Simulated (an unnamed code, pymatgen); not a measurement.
# Mg3NiN: calculated diffraction lines

Space group Pm-3m (no. 221), a = 4.5770 Å.

```
site  atom    x    y    z
  1b    Ni  1/2  1/2  1/2
  3c    Mg  1/2  1/2    0
  1a     N    0    0    0
```

A made-up structure: cell and coordinates come from a PBEsol relaxation of a made-up starting structure.

Give the powder pattern for X-rays of λ = 1 Å, 2θ from 2° to 75° (lines of intensity 2 or more; isotropic B of 0.62 Å² (Ni), 0.77 Å² (Mg) and 0.99 Å² (N)).

```csv
2θ (°),d (Å),I,hkl
12.543,4.5770,100.0,100
17.775,3.2364,42.4,110
21.814,2.6425,3.5,111
25.240,2.2885,66.7,200
28.278,2.0469,49.0,210
31.041,1.8686,15.5,211
35.996,1.6182,41.9,220
38.262,1.5257,23.4,"221, 300"
40.419,1.4474,5.8,310
44.472,1.3213,12.6,222
46.392,1.2694,9.2,320
48.252,1.2233,5.8,321
51.821,1.1442,5.0,400
53.541,1.1101,10.2,"410, 322"
55.223,1.0788,2.5,"411, 330"
58.490,1.0234,11.5,420
60.081,0.9988,6.1,421
64.711,0.9343,7.0,422
66.215,0.9154,2.4,"430, 500"
67.701,0.8976,2.1,"431, 510"
72.071,0.8499,3.8,"432, 520"
```

The strongest lines are 100 at 12.54°, 200 at 25.24° and 210 at 28.28°. These are simulated lines (pymatgen; kinematic powder X-ray diffraction, neutral independent atoms without anomalous dispersion, Lorentz-polarisation factor of an unpolarised beam without monochromator).

Intensity goes as |F|² × multiplicity × Lorentz-polarisation factor, with F = Σ f exp(−B s²) × Σ exp 2πi(hx + ky + lz) over the elements, s = sin θ/λ (f in electrons):

| hkl | s (Å⁻¹) | Ni: f·T × phase sum | Mg: f·T × phase sum | N: f·T × phase sum | abs F | m | LP | I |
| --- | --- | --- | --- | --- | --- | --- | --- | --- |
| 100 | 0.109 | 25.28 × (-1.00) | 10.18 × (-1.00) | 5.97 × (1.00) | 29.5 | 6 | 164.6 | 100.0 |
| 110 | 0.154 | 23.47 × (1.00) | 9.26 × (-1.00) | 5.18 × (1.00) | 19.4 | 12 | 80.9 | 42.4 |
| 220 | 0.309 | 17.30 × (1.00) | 6.81 × (3.00) | 2.84 × (1.00) | 40.6 | 12 | 18.2 | 41.9 |

For 100, |F| is 48 % of what all atoms in phase would give; for 110 it is 34 %.

Give the powder pattern for neutrons of λ = 1.622 Å, 2θ from 5° to 130° (lines of intensity 1 or more; no thermal factor).

```csv
2θ (°),d (Å),I,hkl
20.412,4.5770,9.4,100
29.024,3.2364,49.0,110
35.745,2.6425,25.1,111
41.511,2.2885,79.6,200
46.683,2.0469,8.1,210
51.447,1.8686,35.1,211
60.155,1.6182,86.1,220
64.223,1.5257,6.1,"221, 300"
68.157,1.4474,22.9,310
71.984,1.3800,24.1,311
75.730,1.3213,41.9,222
79.415,1.2694,3.7,320
83.056,1.2233,36.2,321
90.268,1.1442,26.4,400
93.869,1.1101,6.4,"410, 322"
97.485,1.0788,24.0,"411, 330"
101.132,1.0500,17.8,331
104.824,1.0234,97.7,420
108.581,0.9988,6.0,421
112.423,0.9758,15.5,332
120.466,0.9343,100.0,422
124.738,0.9154,4.0,"430, 500"
129.243,0.8976,51.1,"431, 510"
```

The strongest lines are 422 at 120.47°, 420 at 104.82° and 220 at 60.16°. These are simulated lines (pymatgen; kinematic powder neutron diffraction, constant wavelength, bound coherent scattering lengths of natural elements, Lorentz factor 1/(sin² θ cos θ), nuclear scattering alone).

Scattering powers: Ni Z = 28, b = 10.3 fm, Mg Z = 12, b = 5.375 fm and N Z = 7, b = 9.36 fm.

Wall times of the underlying runs (Mg3NiN), all on 4 threads of AMD EPYC 9B45 (Zen 5), shared host:

| program | run | level | atoms | k-mesh | cutoff | wall time |
| --- | --- | --- | --- | --- | --- | --- |
| pymatgen | X-ray powder pattern | – | – | – | – | 0.93 s |
| pymatgen | neutron powder pattern | – | – | – | – | 0.96 s |
| unnamed code | cell relaxation | PBEsol, spin-polarised | 5 | 6×6×6 | 420 eV | 4.4 s |

[Logs are printed without paths, hosts, clocks, repeated set-up lines and the standing remarks that a program may print on its own settings, such as how far it seeks lower states.]

[A formula made up here can match a known compound.]
